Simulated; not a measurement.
Computed results, one entry a study.

### 2H-MoSSe bilayer (2H stacking) in a perpendicular field

The cell holds 6 atoms: 2 Se, 2 Mo and 2 S. Cell: a = 3.214 Å, b = 3.214 Å, c = 27.458 Å, α = 90.0°, β = 90.0°, γ = 120.0°. Regions: layer 1: 2H-MoSSe, 3 atoms (1 Se, 1 Mo and 1 S); layer 2: 2H-MoSSe, 3 atoms (1 Se, 1 Mo and 1 S). Vacuum lies along c.

```
method                                        : plane-wave DFT, PBE-D3(BJ), built-in PAW (set soft_1); PAW set soft_1 (and 11 further levels or steps)
program                                       : unnamed code
settings of one run                           : cutoff 420 eV, 18×18×1 k-mesh, smearing width 0.05 eV, 2 layers, stack 2H-MoSSe bilayer (2H stacking), PAW set soft 1
cost                                          : 19 runs, 9.3 min in all on 4 threads of Arm Neoverse V2, shared host (the runs of this entry)
notes                                         : The program’s warnings: xc potential rough in thin density. Across the functionals the thickness runs from 10.63 to 10.85 Å; those runs use a coarser k-mesh, so they are to be compared with each other. Semilocal functionals give gaps that are too small, and excitons are not included. Spin-orbit coupling is left out, which matters for the bands of elements this heavy.
gap without field                             : 0.871 eV
ionisation energy, upper face                 : 5.84 eV
electron affinity, upper face                 : 4.97 eV
step between the vacuum levels                : 1.40 eV
equivalent conductor thickness, atoms held    : 10.8 Å
equivalent conductor thickness, atoms relaxed : 10.8 Å
equivalent conductor thickness, LDA           : 10.8 Å
equivalent conductor thickness, PBE           : 10.8 Å
equivalent conductor thickness, r2SCAN        : 10.7 Å
equivalent conductor thickness, HSE06         : 10.6 Å
```

The induced dipole equals that of a perfect conductor 10.81 Å thick, while the outer atoms lie 9.46 Å apart; an out-of-plane ε follows only once a thickness t is chosen, by 1 − 1/ε = 10.81 Å / t. The two faces differ: the vacuum level above lies 1.40 eV higher than the one below.

[Logs are printed without paths, hosts, clocks, repeated set-up lines and the standing remarks that a program may print on its own settings, such as how far it seeks lower states.]

[Hosts, paths, dates, database ids (printed as entryN), source tags and the programs' standing remarks are cut or masked in the printed files.]

[Maps of the electrostatic potential energy from the program leave out the sawtooth potential of an applied field or a dipole correction, so their vacuum need not be flat; planar profiles and work functions include it.]
